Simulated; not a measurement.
## The 2H-MoSTe monolayer between two gates

Aim: charge, voltage and capacitance of the 2H-MoSTe monolayer in a field-effect set-up.

Calculated with an electronic-structure code; plane-wave DFT, PBE-D3(BJ), built-in PAW.

## 1. Set-up

The cell holds 3 atoms: 1 Te, 1 Mo and 1 S. Cell: a = 3.365 Å, b = 3.365 Å, c = 37.999 Å, α = 90.0°, β = 90.0°, γ = 120.0°. Vacuum lies along c.

## 2. Relaxing the slab

The starting cell is a guess, so the in-plane lattice and the atoms are relaxed first, with the slab cut off from its images along the normal.

Contents of input.yaml:

```yaml
crystal:
  lattice:
    - [3.365, 0.0, 0.0]
    - [-1.6825, 2.9141754837, 0.0]
    - [0.0, 0.0, 37.999351553]
  atoms:
    - { symbol: Te, position: [0.3333333333, 0.6666666667, 0.4539551149] }
    - { symbol: Mo, position: [0.0, 0.0, 0.5065045491] }
    - { symbol: S, position: [0.3333333333, 0.6666666667, 0.5460448851] }
  periodic: [true, true, false]
kpoints:
  mp_grid: { grid: [12, 12, 1] }
hamiltonian:
  xc: pbe
  dispersion: d3bj
scf:
  occupations: { method: fermi_dirac, width: 0.05 }
  convergence: { dr2_threshold: 1.0e-09 }
relax:
  f_tol: 0.004
  max_steps: 90
  cell: {}
output:
  write_potential: true
  write_density: true
  volumetric_format: npy
```

On the command line:

```
dft run input.yaml --threads 4 --pin off --max-ram 8192MiB --backend cpu --events-out ev --progress --plain --runs-dir out
```

Numbers of over 12 decimals in the logs are rounded to 6 here.

Log:

```text
Warning: relax.cell: scf.convergence.dr2_threshold = 1e-9 eV is looser than the 1.64624868024e-10 eV advised for a relaxation that steers and ends on the stress (1e-10 eV for each atom of the cell: 3, times the square of relax.cell.stress_2d_tol = 0.05 N/m over 13.5 Å (the atoms' height at the walk's start and 5 Å past either face), 3.704e-2 GPa, over a crystal's default 0.05). What an SCF threshold leaves in a stress goes as its square root, and in the free energy as the threshold itself, and one threshold admits the most on a small cell: [figures from the program's tests cut] Set scf.convergence.dr2_threshold to 1.64624868024e-10 eV or tighter. [rest of the remark cut]
Engine: dft, aarch64-unknown-linux-gnu
Pseudopotentials: kind: paw
Pseudopotential: Te, paw, valence charge 16, recommended cutoff 420 eV (normal), Te.paw
Pseudopotential: Mo, paw, valence charge 14, recommended cutoff 420 eV (normal), Mo.paw
Pseudopotential: S, paw, valence charge 6, recommended cutoff 420 eV (normal), S.paw
Functional definition: PBE
  parameter kappa = 0.804
  parameter beta = 0.066725
  exchange = pbe_x(kappa = kappa, mu = beta*pi^2/3)
  correlation = pbe_c(beta = beta)
Crystal: 3 atoms, lattice volume = 372.629 Å³
Basis set: ecut = 420 eV, 7363 PW (Γ), exchange–correlation on 48×48×512 points (8 copies of the dense FFT grid, shifted against one another)
Bands: 22, of which v1, the nominal top of the filled ones, is band 18 counted from 1 (17 counted from 0)
Symmetry: 6 space group operations
Space group: P3m1 (ITA 156), of the structure as read, at distance tolerance 7.2e-5 Å
k-points: 19 of 144 (time reversal used)
Non-local potential: Te, projectors of the file, l = 0: 2, l = 1: 2, l = 2: 2, l = 3: 2
Non-local potential: Mo, projectors of the file, l = 0: 3, l = 1: 2, l = 2: 2, l = 3: 1
Non-local potential: S, projectors of the file, l = 0: 2, l = 1: 2, l = 2: 2
PAW form: soft (Blöchl's): semilocal exchange-correlation on the pseudo side does not see the compensation charge
PAW one-centre angular grid: Te, 590 points (default); XC on 64 Gauss nodes
PAW one-centre angular grid: Mo, 590 points (default); XC on 64 Gauss nodes
PAW one-centre angular grid: S, 110 points (default); XC on 64 Gauss nodes
Initial density: superposition of atomic densities (neutral atoms: chi_scale 0, normalization atom), corrected by the library's trained network
Initial wavefunctions: pseudopotential atomic-orbital guess
Functional: x = pbe(κ = 0.804, μ = 0.219515), c = pbe(β = 0.066725)
SCF iter   1: F=—  HF=-12840.552602 eV  |F-HF|=—  |Δ(HF+E_count)|=         —  Δρ=2.55e-3  dr2=4.64e-2  ethr=1.77e-3  ⟨swp⟩=15.7  Hψ=3587  notcnv=0
preconditioner: auto → Resta (q_TF=auto, 1.848 Å⁻¹)  ε∞=2.3  [insulator: Δε(μ)=0.968 eV  Ē_g=7.107 eV  σ=0.050 eV  W_gap=1.00  n_scr=22 (ndim 8)  ℏωp=8.2 eV  f_vac=0.799  D(μ)=0.00/eV (n_scr^D=0)  ε∞_Penn≈2.3  vacuum switching on, ρ_ref=3.7e-3 e/Å³]
SCF iter   2: F=—  HF=-12840.568458 eV  |F-HF|=—  |Δ(HF+E_count)|=   1.59e-2  Δρ=2.46e-3  dr2=2.08e-1  ethr=1.29e-4  ⟨swp⟩=4.6  Hψ=1107  notcnv=0
SCF iter   3: F=—  HF=-12840.554732 eV  |F-HF|=—  |Δ(HF+E_count)|=   1.37e-2  Δρ=1.05e-3  dr2=8.24e-3  ethr=1.29e-4  ⟨swp⟩=3.3  Hψ=660  notcnv=0
SCF iter   4: F=—  HF=-12840.555912 eV  |F-HF|=—  |Δ(HF+E_count)|=   1.18e-3  Δρ=2.74e-4  dr2=5.52e-4  ethr=2.29e-5  ⟨swp⟩=2.0  Hψ=553  notcnv=0
SCF iter   5: F=—  HF=-12840.556099 eV  |F-HF|=—  |Δ(HF+E_count)|=   1.87e-4  Δρ=6.84e-5  dr2=3.40e-5  ethr=1.53e-6  ⟨swp⟩=3.2  Hψ=811  notcnv=0
SCF iter   6: F=—  HF=-12840.556066 eV  |F-HF|=—  |Δ(HF+E_count)|=   3.26e-5  Δρ=4.69e-5  dr2=2.94e-5  ethr=9.44e-8  ⟨swp⟩=3.4  Hψ=806  notcnv=0
SCF iter   7: F=—  HF=-12840.556065 eV  |F-HF|=—  |Δ(HF+E_count)|=   7.79e-7  Δρ=1.25e-5  dr2=2.10e-6  ethr=8.18e-8  ⟨swp⟩=2.5  Hψ=583  notcnv=0
SCF iter   8: F=—  HF=-12840.556066 eV  |F-HF|=—  |Δ(HF+E_count)|=   1.15e-6  Δρ=4.28e-6  dr2=1.15e-7  ethr=5.82e-9  ⟨swp⟩=2.9  Hψ=692  notcnv=0
SCF iter   9: F=—  HF=-12840.556067 eV  |F-HF|=—  |Δ(HF+E_count)|=   2.14e-7  Δρ=1.18e-6  dr2=7.72e-9  ethr=3.20e-10  ⟨swp⟩=3.3  Hψ=930  notcnv=0
SCF iter  10: F=—  HF=-12840.556067 eV  |F-HF|=—  |Δ(HF+E_count)|=   8.66e-9  Δρ=4.20e-7  dr2=1.92e-9  ethr=2.14e-11  ⟨swp⟩=3.1  Hψ=898  notcnv=0
SCF iter  11: F=-12840.556067 eV  HF=-12840.556067 eV  |F-HF|=1.82e-10  |Δ(HF+E_count)|=  4.53e-10  Δρ=1.16e-7  dr2=7.42e-11  ethr=2.78e-12  ⟨swp⟩=12.6  Hψ=3272  notcnv=0
SCF 1 converged in 11 iterations: F = -12840.556067 eV  dr2 = 7.42e-11
  greatest PAW one-centre occupation: 0.998 electrons in one spin orbital (limit 2), on the Mo atom at site 1 (counted from 0), in its partial waves of l = 0
relax step   1: F+E_penalty+E_count = -12840.55606665 eV  Δ(F+E_penalty+E_count) = +0.000e0 eV  max|allowed force component| = 1.147e0 eV/Å  Δτ_max = 0.0000 Å  P = -3.345 N/m  Ω = 372.629 Å³  fix = [c, alpha, beta]  reactions: c +0.000 N/m  (11 SCF iters, accepted)
Crystal: 3 atoms, lattice volume = 367.144 Å³
Basis set: ecut = 420 eV, 7291 PW (Γ), exchange–correlation on 48×48×512 points (8 copies of the dense FFT grid, shifted against one another)
Initial density: handed on by an earlier stage of this run
Initial wavefunctions: those handed on with the density
iter 1 solved again at ethr=5.61e-4 eV; its pass at ethr=3.10e-3 eV (dr2=2.02e-1 eV) is discarded
SCF iter   1: F=—  HF=-12840.421655 eV  |F-HF|=—  |Δ(HF+E_count)|=         —  Δρ=5.74e-3  dr2=2.06e-1  ethr=5.61e-4  ⟨swp⟩=2.0  Hψ=3743  notcnv=0
preconditioner: auto → Resta (q_TF=auto, 1.853 Å⁻¹)  ε∞=2.2  [insulator: Δε(μ)=0.853 eV  Ē_g=7.613 eV  σ=0.050 eV  W_gap=1.00  n_scr=22 (ndim 8)  ℏωp=8.2 eV  f_vac=0.808  D(μ)=0.00/eV (n_scr^D=0)  ε∞_Penn≈2.2  vacuum switching on, ρ_ref=4.2e-3 e/Å³]
SCF iter   2: F=—  HF=-12840.424804 eV  |F-HF|=—  |Δ(HF+E_count)|=   3.15e-3  Δρ=4.71e-3  dr2=2.29e-1  ethr=5.61e-4  ⟨swp⟩=3.1  Hψ=721  notcnv=0
SCF iter   3: F=—  HF=-12840.392273 eV  |F-HF|=—  |Δ(HF+E_count)|=   3.25e-2  Δρ=1.95e-3  dr2=8.91e-3  ethr=5.61e-4  ⟨swp⟩=2.7  Hψ=666  notcnv=0
SCF iter   4: F=—  HF=-12840.396567 eV  |F-HF|=—  |Δ(HF+E_count)|=   4.29e-3  Δρ=1.24e-3  dr2=2.53e-2  ethr=2.47e-5  ⟨swp⟩=2.5  Hψ=976  notcnv=0
SCF iter   5: F=—  HF=-12840.394190 eV  |F-HF|=—  |Δ(HF+E_count)|=   2.38e-3  Δρ=5.46e-4  dr2=2.90e-3  ethr=2.47e-5  ⟨swp⟩=2.8  Hψ=657  notcnv=0
SCF iter   6: F=—  HF=-12840.393791 eV  |F-HF|=—  |Δ(HF+E_count)|=   3.99e-4  Δρ=1.69e-4  dr2=2.96e-4  ethr=8.06e-6  ⟨swp⟩=3.7  Hψ=813  notcnv=0
SCF iter   7: F=—  HF=-12840.393766 eV  |F-HF|=—  |Δ(HF+E_count)|=   2.46e-5  Δρ=5.42e-5  dr2=3.05e-5  ethr=8.23e-7  ⟨swp⟩=2.7  Hψ=678  notcnv=0
[...]
Crystal: 3 atoms, lattice volume = 365.479 Å³
Basis set: ecut = 420 eV, 7267 PW (Γ), exchange–correlation on 48×48×512 points (8 copies of the dense FFT grid, shifted against one another)
iter 1 solved again at ethr=3.36e-4 eV; its pass at ethr=3.10e-3 eV (dr2=1.21e-1 eV) is discarded
SCF iter   1: F=—  HF=-12840.652439 eV  |F-HF|=—  |Δ(HF+E_count)|=         —  Δρ=4.40e-3  dr2=1.22e-1  ethr=3.36e-4  ⟨swp⟩=2.2  Hψ=3549  notcnv=0
preconditioner: auto → Resta (q_TF=auto, 1.854 Å⁻¹)  ε∞=2.2  [insulator: Δε(μ)=1.216 eV  Ē_g=7.402 eV  σ=0.050 eV  W_gap=1.00  n_scr=22 (ndim 8)  ℏωp=8.2 eV  f_vac=0.799  D(μ)=0.00/eV (n_scr^D=0)  ε∞_Penn≈2.2  vacuum switching on, ρ_ref=4.0e-3 e/Å³]
SCF iter   2: F=—  HF=-12840.655879 eV  |F-HF|=—  |Δ(HF+E_count)|=   3.44e-3  Δρ=3.62e-3  dr2=1.76e-1  ethr=3.36e-4  ⟨swp⟩=3.7  Hψ=788  notcnv=0
SCF iter   3: F=—  HF=-12840.636137 eV  |F-HF|=—  |Δ(HF+E_count)|=   1.97e-2  Δρ=1.55e-3  dr2=8.93e-3  ethr=3.36e-4  ⟨swp⟩=2.9  Hψ=747  notcnv=0
SCF iter   4: F=—  HF=-12840.638398 eV  |F-HF|=—  |Δ(HF+E_count)|=   2.26e-3  Δρ=1.15e-3  dr2=2.93e-2  ethr=2.48e-5  ⟨swp⟩=3.2  Hψ=958  notcnv=0
SCF iter   5: F=—  HF=-12840.636067 eV  |F-HF|=—  |Δ(HF+E_count)|=   2.33e-3  Δρ=2.59e-4  dr2=2.30e-4  ethr=2.48e-5  ⟨swp⟩=2.5  Hψ=614  notcnv=0
SCF iter   6: F=—  HF=-12840.636047 eV  |F-HF|=—  |Δ(HF+E_count)|=   1.96e-5  Δρ=6.99e-5  dr2=2.53e-5  ethr=6.39e-7  ⟨swp⟩=4.1  Hψ=996  notcnv=0
SCF iter   7: F=—  HF=-12840.636002 eV  |F-HF|=—  |Δ(HF+E_count)|=   4.47e-5  Δρ=1.66e-5  dr2=1.58e-6  ethr=7.03e-8  ⟨swp⟩=2.7  Hψ=659  notcnv=0
SCF iter   8: F=—  HF=-12840.635995 eV  |F-HF|=—  |Δ(HF+E_count)|=   7.56e-6  Δρ=3.64e-6  dr2=7.28e-8  ethr=4.38e-9  ⟨swp⟩=3.4  Hψ=869  notcnv=0
SCF iter   9: F=—  HF=-12840.635995 eV  |F-HF|=—  |Δ(HF+E_count)|=   5.73e-8  Δρ=9.85e-7  dr2=4.39e-9  ethr=2.02e-10  ⟨swp⟩=3.6  Hψ=1018  notcnv=0
SCF iter  10: F=-12840.635995 eV  HF=-12840.635995 eV  |F-HF|=5.60e-10  |Δ(HF+E_count)|=   2.00e-9  Δρ=2.37e-7  dr2=3.00e-10  ethr=2.78e-12  ⟨swp⟩=13.1  Hψ=3465  notcnv=0
SCF 3 converged in 10 iterations: F = -12840.635995 eV  dr2 = 3.00e-10
relax step   3: F+E_penalty+E_count = -12840.63599496 eV  Δ(F+E_penalty+E_count) = -7.993e-2 eV  max|allowed force component| = 2.758e-1 eV/Å  Δτ_max = 0.0498 Å  P = -0.699 N/m  Ω = 365.479 Å³  energy of the carried Pulay correction = +1.947e-4 eV  fix = [c, alpha, beta]  reactions: c -0.000 N/m  (10 SCF iters, accepted)
[...]
relax step   4: F+E_penalty+E_count = -12840.63996615 eV  Δ(F+E_penalty+E_count) = -3.971e-3 eV  max|allowed force component| = 4.494e-2 eV/Å  Δτ_max = 0.0183 Å  P = +0.071 N/m  Ω = 364.349 Å³  energy of the carried Pulay correction = +2.258e-4 eV  fix = [c, alpha, beta]  reactions: c +0.000 N/m  (9 SCF iters, accepted)
[...]
relax step   5: F+E_penalty+E_count = -12840.64006582 eV  Δ(F+E_penalty+E_count) = -9.967e-5 eV  max|allowed force component| = 3.139e-3 eV/Å  Δτ_max = 0.0030 Å  P = +0.001 N/m  Ω = 364.280 Å³  energy of the carried Pulay correction = +2.277e-4 eV  fix = [c, alpha, beta]  reactions: c +0.000 N/m  (8 SCF iters, accepted)
Initial wavefunctions: pseudopotential atomic-orbital guess (no wavefunctions were taken with the density)
iter 1 solved again at ethr=1.54e-7 eV; its pass at ethr=3.10e-3 eV (dr2=5.55e-5 eV) is discarded
SCF iter   1: F=—  HF=-12840.639891 eV  |F-HF|=—  |Δ(HF+E_count)|=         —  Δρ=1.26e-5  dr2=8.20e-8  ethr=1.54e-7  ⟨swp⟩=6.7  Hψ=5707  notcnv=0
preconditioner: auto → Resta (q_TF=auto, 1.855 Å⁻¹)  ε∞=2.2  [insulator: Δε(μ)=1.190 eV  Ē_g=7.401 eV  σ=0.050 eV  W_gap=1.00  n_scr=22 (ndim 8)  ℏωp=8.3 eV  f_vac=0.801  D(μ)=0.00/eV (n_scr^D=0)  ε∞_Penn≈2.2  vacuum switching on, ρ_ref=4.0e-3 e/Å³]
SCF iter   2: F=—  HF=-12840.639829 eV  |F-HF|=—  |Δ(HF+E_count)|=   6.18e-5  Δρ=6.28e-6  dr2=2.21e-8  ethr=2.28e-10  ⟨swp⟩=4.6  Hψ=1235  notcnv=0
SCF iter   3: F=—  HF=-12840.639829 eV  |F-HF|=—  |Δ(HF+E_count)|=   3.75e-8  Δρ=1.90e-6  dr2=1.21e-7  ethr=6.14e-11  ⟨swp⟩=2.7  Hψ=820  notcnv=0  recentre
SCF iter   4: F=—  HF=-12840.639829 eV  |F-HF|=—  |Δ(HF+E_count)|=   8.72e-9  Δρ=1.06e-6  dr2=5.06e-9  ethr=6.14e-11  ⟨swp⟩=3.1  Hψ=681  notcnv=0
SCF iter   5: F=-12840.639829 eV  HF=-12840.639829 eV  |F-HF|=8.19e-10  |Δ(HF+E_count)|=  6.08e-10  Δρ=2.26e-7  dr2=8.36e-11  ethr=2.78e-12  ⟨swp⟩=14.8  Hψ=4093  notcnv=0
SCF 6 converged in 5 iterations: F = -12840.639829 eV  dr2 = 8.36e-11
relax step   6: F+E_penalty+E_count = -12840.63982882 eV  Δ(F+E_penalty+E_count) = +2.370e-4 eV  max|allowed force component| = 3.094e-3 eV/Å  Δτ_max = 0.0000 Å  P = +0.002 N/m  Ω = 364.280 Å³  fix = [c, alpha, beta]  reactions: c +0.000 N/m  stress off target by 1.80e-3 N/m on what of the cell is left free  SCF on the basis re-selected at this cell (its energy is not comparable with the rows above)  (5 SCF iters)
basis re-selected at this cell: Δ(F+E_penalty+E_count) = +2.370e-4 eV, ΔP = +0.001 N/m vs the last step (what re-selecting the basis moved, of the pressure what is left beyond the Pulay correction that the steps carried, after the strain that the cell walked since its last selection, with what the two solves' SCF thresholds leave and, on support functions, any second-order correction that the steps lacked; it is no m [...]
SCF converged after 5 iterations
Free energy (F): -12840.639829 eV
Harris-Foulkes:  -12840.639829 eV  (|F-HF|=8.19e-10)
Internal energy: -12840.639828 eV  (E = F + TS)
E sigma→0 (E₀):  -12840.639828 eV
Entropy (-TS):   -0.000001 eV (-0.000 meV/atom)
Fermi energy:    -4.596757 eV
--- Per-component energies (eV) ---
  E_band       = -973.806139
  E_kinetic    = 730.141084
  E_local      = -99076.206400  (includes V_loc(G=0)·N_el)
  E_nonlocal   = -138.603302
  E_hartree    = 49230.814628
  E_xc         = -405.592954
  E_vxc        = -421.564671  (∫ρ·V_xc dr)
  E_paw        = -8464.219538  (= ΣΔE_a)
  E_vpaw       = -529.201292  (= ΣTr[D̂ρ^β])
  E_aug_tail   = -0.000149  (compensation charges beyond the density's cutoff)
  E_ewald      = 45284.109410
  E_disp       = -1.082607  (pairwise vdW)
  E_smearing   = -0.000001  (= −TS)
  E_closure    = -0.000000  (closes the sum)
  Σ components = -12840.639829   (vs F -12840.639829, Δ=0.00e0)
--- Forces (eV/Å), atoms counted from 1 ---
  atom   1  Te    -0.00000000    -0.00000000     0.00045257
  atom   2  Mo     0.00000000     0.00000000     0.00264048
  atom   3  S      0.00000000    -0.00000000    -0.00309445
  max |Σ_I F_I| component: 1.40e-6 eV/Å
--- 2D stress c σ (N/m, compression-positive) ---
        0.001803      -0.000000       0.000000
        0.000000       0.001803      -0.000000
        0.000000      -0.000000       0.000000
  P = ½ c Tr σ = 0.0018 N/m
--- Band table (eV; the first three rows and the last of 19) ---
  k-point 0: bands = [... 14 lower, -7.7568, -6.0870, -6.0870, -5.1646, -2.5565, -2.5565, -1.4269, -1.4269]
  k-point 1: bands = [... 14 lower, -7.5912, -6.2419, -6.1730, -5.1852, -2.6973, -2.5021, -2.0895, -1.5690]
  k-point 2: bands = [... 14 lower, -7.6798, -6.6337, -6.3013, -5.3854, -3.2168, -2.7028, -2.5863, -1.6875]
  k-point 18: bands = [... 14 lower, -8.5817, -8.3234, -7.2638, -5.4869, -3.9741, -3.0130, -2.2512, -0.8938]
  the weakly bound empty levels are not read free of the cell's end (no_gap_told)
--- Relaxed structure (5 steps of the walk, 4 accepted, 1 SCFs on fresh bases) ---
  F+E_penalty+E_count = -12840.63982882 eV   max|allowed force component| = 3.094e-3 eV/Å   (the final SCF, on the basis selected at the relaxed cell)
  cell:  # Å, volume = 364.2803 Å³
    - [3.327089, 0, 0]
    - [-1.663545, 2.881344, 0]
    - [0, 0, 37.999351553]
  atoms:
    - { symbol: Te, position: [0.333333, 0.666667, 0.455669] }
    - { symbol: Mo, position: [0, -3.700743415524894e-17, 0.505956] }
    - { symbol: S, position: [0.333333, 0.666667, 0.544879] }
```

Wall time 26 s (4 threads of Arm Neoverse V1, shared host); peak memory 0.69 GiB.

Step by step:

```tsv
step	energy less that of the first step (eV)	largest force component (eV/Å)	volume (Å³)
1	0.0000	1.1466	372.63
2	0.1623	2.9070	367.14
3	-0.0799	0.2758	365.48
4	-0.0839	0.0449	364.35
5	-0.0840	0.0031	364.28
6*	-0.0838	0.0031	364.28
```

Relaxation steps marked * repeat the geometry before them on a plane-wave basis chosen anew for their cell, so energy and pressure can jump there. Relaxation step 2 was tried and not accepted.

The run keeps the 6 symmetry operations that it works with, so distortions that break them were not tested.

```tsv
cell as run	before	after	change
a (Å)	3.365	3.327	-1.1 %
b (Å)	3.365	3.327	-1.1 %
```

The atoms that moved most (Å, along periodic axes as changes of fractional coordinates times the final cell, across vacuum about the mean position):

```tsv
atom	dx	dy	dz	length
Te1	0.000	0.000	0.065	0.065
S3	0.000	0.000	-0.044	0.044
Mo2	0.000	0.000	-0.021	0.021
```

Final coordinates:

```xyz
3
Lattice="3.3271 0.0000 0.0000 -1.6635 2.8813 0.0000 0.0000 0.0000 37.9994" Properties=species:S:1:pos:R:3
Te    0.0000    1.9209   17.3151
Mo    0.0000    0.0000   19.2260
S     0.0000    1.9209   20.7051
```

The lattice constant a goes from 3.365 to 3.327 Å.

[end of part 1 of 3]

[Logs are printed without paths, hosts, clocks, repeated set-up lines and the standing remarks that a program may print on its own settings, such as how far it seeks lower states.]

[Hosts, paths, dates, database ids (printed as entryN), source tags and the programs' standing remarks are cut or masked in the printed files.]

[Maps of the electrostatic potential energy from the program leave out the sawtooth potential of an applied field or a dipole correction, so their vacuum need not be flat; planar profiles and work functions include it.]
